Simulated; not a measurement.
```json
{"subject": "Simulated STM of HfGe2N4, 3 layers, AA'", "lattice_ang": [[3.1368, 0.0, 0.0], [-1.5684, 2.7166, 0.0], [0.0, 0.0, 44.0697]], "atoms": [["N", 0.0, 1.0, 0.1929], ["Ge", 0.3333, 0.6667, 0.206], ["N", 0.3333, 0.6667, 0.2484], ["Hf", 0.0, 1.0, 0.276], ["N", 0.3333, 0.6667, 0.3036], ["Ge", 0.3333, 0.6667, 0.346], ["N", 0.0, 1.0, 0.3587], ["N", 0.3333, 0.6667, 0.4173], ["Ge", 0.0, 1.0, 0.43], ["N", 0.0, 1.0, 0.4724], ["Hf", 0.3333, 0.6667, 0.5], ["N", 0.0, 1.0, 0.5276], ["Ge", 0.0, 1.0, 0.57], ["N", 0.3333, 0.6667, 0.5827], ["N", 0.0, 1.0, 0.6413], ["Ge", 0.3333, 0.6667, 0.654], ["N", 0.3333, 0.6667, 0.6964], ["Hf", 0.0, 1.0, 0.724], ["N", 0.3333, 0.6667, 0.7516], ["Ge", 0.3333, 0.6667, 0.794], ["N", 0.0, 1.0, 0.8071]], "method": "plane-wave DFT, PBE-D3(BJ), built-in PAW; Tersoff-Hamann images (and 3 further levels or steps)", "program": "unnamed code", "settings_of_one_run": "cutoff 420 eV, 24×24×1 k-mesh, Fermi-Dirac occupations, smearing width 0.05 eV, surface HfGe2N4, 3 layers, AA', biases (-0.8, -2, -3, 0.8, 2, 3) V, heights (3, 4.5) Å", "cost": "6 runs, 42 min in all on 4 threads of Arm Neoverse V1, shared host (the runs of this entry)", "notes": "The program’s warnings: xc potential rough in thin density. Spin-orbit coupling is left out, which matters for the bands of elements this heavy. The outer anions sit over the metal atoms, one of several polytypes of such layers and not the lowest for every compound.", "results": {"filled_states_sample_bias_minus_0p8_v_setpoint_the_mean_density_at_3_a": "corrugation 0.092 Å, highest over N", "filled_states_sample_bias_minus_0p8_v_setpoint_the_mean_density_at_4p5_a": "corrugation 0.015 Å, highest over N", "filled_states_sample_bias_minus_2_v_setpoint_the_mean_density_at_3_a": "corrugation 0.32 Å, highest over N", "filled_states_sample_bias_minus_2_v_setpoint_the_mean_density_at_4p5_a": "corrugation 0.11 Å, highest over N", "filled_states_sample_bias_minus_3_v_setpoint_the_mean_density_at_3_a": "corrugation 0.27 Å, highest over N", "filled_states_sample_bias_minus_3_v_setpoint_the_mean_density_at_4p5_a": "corrugation 0.090 Å, highest over N", "empty_states_sample_bias_plus_0p8_v_setpoint_the_mean_density_at_3_a": "corrugation 0.064 Å, highest over Ge", "empty_states_sample_bias_plus_0p8_v_setpoint_the_mean_density_at_4p5_a": "corrugation 0.0048 Å, too flat to name a site", "empty_states_sample_bias_plus_2_v_setpoint_the_mean_density_at_3_a": "corrugation 0.10 Å, highest over Ge", "empty_states_sample_bias_plus_2_v_setpoint_the_mean_density_at_4p5_a": "corrugation 0.020 Å, highest over Ge", "empty_states_sample_bias_plus_3_v_setpoint_the_mean_density_at_3_a": "corrugation 0.097 Å, highest over Ge", "empty_states_sample_bias_plus_3_v_setpoint_the_mean_density_at_4p5_a": "corrugation 0.017 Å, highest over Ge"}}
```

[Logs are printed without paths, hosts, clocks, repeated set-up lines and the standing remarks that a program may print on its own settings, such as how far it seeks lower states.]

[Hosts, paths, dates, database ids (printed as entryN), source tags and the programs' standing remarks are cut or masked in the printed files.]
